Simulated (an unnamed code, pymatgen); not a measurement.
**Powder indexing, worked**

The list is the powder pattern of one crystalline phase, taken with neutrons of λ = 1.494 Å. Its formula is TlCuGeSe4. Its calculated density is 5.89 g/cm³.

The pattern is calculated, not measured: kinematic powder neutron diffraction, constant wavelength, bound coherent scattering lengths of natural elements, Lorentz factor 1/(sin² θ cos θ), nuclear scattering alone (pymatgen; isotropic B of 1.02 Å² (Tl), 1.52 Å² (Se), 1.36 Å² (Ge) and 1.16 Å² (Cu)). In this Laue class inequivalent planes fall at the same angle; a line is named by one strong member, which may differ between radiations. Listed are lines of intensity 1 or more between 1° and 40°.

```tsv
2θ (°)	d (Å)	I
14.438	5.9446	5.2
17.007	5.0519	2.6
21.824	3.9462	1.5
26.266	3.2877	100.0
26.733	3.2312	13.3
35.616	2.4425	19.4
36.678	2.3742	3.3
39.934	2.1875	4.6
```

Find the lattice, the cell and the symmetry.

A cell with tetragonal axes accounts for every line: 1/d² = (h² + k²)/a² + l²/c². Least squares over the listed lines gives 1/a² = 0.032109 and 1/c² = 0.007075 Å⁻².

```
2θ (°)  1/d² obs  hkl  1/d² calc
14.438   0.02830  002    0.02830
17.007   0.03918  101    0.03918
21.824   0.06422  110    0.06422
26.266   0.09252  112    0.09252
26.733   0.09578  103    0.09578
35.616   0.16762  211    0.16762
36.678   0.17741  114    0.17741
39.934   0.20897  105    0.20897
```

Cell: a = 5.5807 Å, c = 11.8892 Å; volume 370.3 Å³.

All indices obey h+k+l=2n, so the lattice is body-centred (I). The space group sets no further condition on zones or rows. Absences alone leave I4, I-4, I4/m, I422, I4mm, I-4m2, I-42m and I4/mmm; intensities must choose among them.

Z = ρV/(1.6605 M) = 5.89 × 370.3/(1.6605 × 656.41) = 2.00, so Z = 2.

The pattern was computed from this structure, TlCuGeSe₄, I-4 (no. 82):

```
site  atom       x       y       z
  2b    Tl     1/2     1/2       0
  8g    Se  0.2121  0.7840  0.1315
  2c    Ge       0     1/2     1/4
  2d    Cu     1/2       0     1/4
```

A made-up structure: cell and coordinates come from a PBE relaxation of a made-up starting structure.

What the underlying runs cost (TlCuGeSe4), all on 4 threads of AMD EPYC 9R14 (Zen 4), shared host:

| program | run | level | atoms | k-mesh | cutoff | wall time |
| --- | --- | --- | --- | --- | --- | --- |
| pymatgen | neutron powder pattern | – | – | – | – | 1.1 s |
| unnamed code | cell relaxation | PBE, spin-polarised | 7 | 7×7×7 | 420 eV | 1.8 min |

[Logs are printed without paths, hosts, clocks, repeated set-up lines and the standing remarks that a program may print on its own settings, such as how far it seeks lower states.]

[A formula made up here can match a known compound.]
